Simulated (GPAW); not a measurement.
# 1T-SiSSe monolayer: dipole along the normal against field, fitted and tested on a withheld row

System: 1T-SiSSe monolayer, 1 Se, 1 Si and 1 S in the cell. Cell as run: a = 3.410, b = 3.410, c = 18.762 Å, angles 90.0, 90.0, 120.0°, 3 atoms. From the study “Screening of a field by 1T-SiSSe monolayer”.

Method: GPAW, PAW setups; layer in a repeated cell with vacuum, relaxation of atoms and in-plane cell; induced dipole against applied field (GPAW 26.7.0). Settings shared by all rows: cutoff 400 eV. The levels nearest the Fermi level on the mesh lie 0.766 eV apart, so the slab is gapped there: the smearing puts the Fermi level inside the gap, and from either face the ionisation energy is the work function plus 0.39 eV. Both are Kohn-Sham levels on the mesh, and semilocal gaps are too small, so the affinity tends to come out too large and the ionisation energy too small. The relaxation of atoms and cell ran in a fully periodic cell without the dipole layer, so the atoms of this polar layer felt a small spurious field. The layer's cell and atoms come from the relaxation; spin-orbit coupling and temperature are left out.

The table, with one value held back:

```tsv
field (V/Å)	dipole along the normal (e·Å)
-0.2	-0.0726
-0.1	-0.0457
-0.05	-0.0322
0	-0.0187
0.05	-0.0054
0.1	0.0081
0.2	0.0350
0.3	?
```

What dipole along the normal should the row at field = 0.3 V/Å hold? Fit a suitable law to the other rows.

**Law.** In a weak field the induced dipole is proportional to the field, so the points should lie on a straight line whose intercept is the permanent dipole. In symbols, p = c0 + c1 F, with dipole along the normal in e·Å.

**Fit.** Least squares on 7 rows: the means are -3.9651e-18 for F and -0.0187857 for the value; the sums about the means are Sxx = 0.105 and Sxy = 0.02824. So c1 = Sxy/Sxx = 0.268952 and c0 = -0.0187857 − c1 × (-3.9651e-18) = -0.018786.

```tsv
field (V/Å)	computed	fit	computed − fit
-0.2	-0.0726	-0.07258	-0.00002
-0.1	-0.0457	-0.04568	-0.00002
-0.05	-0.0322	-0.03223	0.00003
0	-0.0187	-0.01879	0.00009
0.05	-0.0054	-0.00534	-0.00006
0.1	0.0081	0.00811	-0.00001
0.2	0.0350	0.03500	0.00000
```

The slope, 0.269 e Å²/V, is the response of the cell; times 14.40 eV Å it is a polarisability volume α of 3.87 Å³. Over the cell's area of 10.07 Å², 4πα/A = 4.83 Å, which in a slab model is d (1 − 1/ε).

**Prediction.** At field = 0.3 V/Å the law predicts 0.06190 e·Å. The computed value is 0.0620 e·Å, 0.00010 above the prediction (0.2 % of it). The row lies beyond the fitted rows, so this is an extrapolation. The miss is 2.3 times the rms residual of the fit, 0.00004.

Wall times in the study that this comes from, which may hold more runs than are used here (GPAW, whole script, PBE, SiSeS, 3 atoms, k-mesh 9×9, cutoff 400 eV): 8 runs, 7.6 to 18 s each, on 1 thread of AMD EPYC 9B14 (Zen 4), shared host.

[Logs are printed without paths, hosts, clocks, repeated set-up lines and the standing remarks that a program may print on its own settings, such as how far it seeks lower states.]

[Hosts, paths, dates, database ids (printed as entryN), source tags and the programs' standing remarks are cut or masked in the printed files.]
